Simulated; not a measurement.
## Ti2CO2 MXene under W2CF2 MXene, AA': dipole of the cell against applied field, fitted and tested on a withheld row

System: Ti2CO2 MXene under W2CF2 MXene, AA', 2 O, 2 Ti, 2 C, 2 F and 2 W in the cell. Cell as run: a = 3.046, b = 3.046, c = 29.718 Å, angles 90.0, 90.0, 120.0°, 10 atoms. From the study “Stack of Ti2CO2 MXene under W2CF2 MXene, upper layer turned by 180° in a perpendicular field”.

Method: plane-wave DFT, PBEsol-D3(BJ), built-in PAW; response to a field along the normal, atoms held. The program's warnings: xc potential rough in thin density. There is no gap over 0.03 eV, with or without the field. The first relaxation ran with spin and lost its moment, and the later runs have none; other magnetic states were not tried. Spin-orbit coupling is left out, which matters for the bands of elements this heavy.

Results; the value marked ? is withheld:

```csv
applied field (V/Å),dipole of the cell (e·Å)
-0.2,-0.0984
-0.1,?
0,0.0113
0.1,0.0665
0.2,0.1217
0.35,0.2046
```

Q: What dipole of the cell should the row at applied field = -0.1 V/Å hold? Fit a suitable law to the other rows.

**Law.** In a weak field the induced dipole is proportional to the field, so the points should lie on a straight line whose intercept is the permanent dipole. In symbols, p = c0 + c1 F, with dipole of the cell in e·Å.

**Fit.** Least squares on 5 rows: the means are 0.09 for F and 0.06114 for the value; the sums about the means are Sxx = 0.172 and Sxy = 0.094767. So c1 = Sxy/Sxx = 0.550971 and c0 = 0.06114 − c1 × 0.09 = 0.011553.

```csv
applied field (V/Å),computed,fit,computed − fit
-0.2,-0.0984,-0.09864,0.00024
0,0.0113,0.01155,-0.00025
0.1,0.0665,0.06665,-0.00015
0.2,0.1217,0.12175,-0.00005
0.35,0.2046,0.20439,0.00021
```

The slope, 0.551 e Å²/V, is the response of the cell; times 14.40 eV Å it is a polarisability volume α of 7.93 Å³. Over the cell's area of 8.035 Å², 4πα/A = 12.4 Å, which in a slab model is d (1 − 1/ε).

**Prediction.** At applied field = -0.1 V/Å the law predicts -0.04354 e·Å. The computed value is -0.0437 e·Å, 0.00016 below the prediction (0.4 % of it). The row lies between fitted rows, so this is an interpolation. The miss is about equal to the rms residual of the fit, 0.00019.

Wall times in the study that this comes from, which may hold more runs than are used here (PBEsol-D3(BJ), TiWCOF, 10 atoms, k-mesh 18×18×1, cutoff 420 eV), all on 8 threads of AMD EPYC 7B13 (Zen 3), shared host:

| run | runs | wall time |
| --- | --- | --- |
| SCF, bands and DOS | 2 | 26 to 28 s each |
| SCF and bands | 4 | 14 to 15 s each |

[Logs are printed without paths, hosts, clocks, repeated set-up lines and the standing remarks that a program may print on its own settings, such as how far it seeks lower states.]

[Hosts, paths, dates, database ids (printed as entryN), source tags and the programs' standing remarks are cut or masked in the printed files.]

[Maps of the electrostatic potential energy from the program leave out the sawtooth potential of an applied field or a dipole correction, so their vacuum need not be flat; planar profiles and work functions include it.]
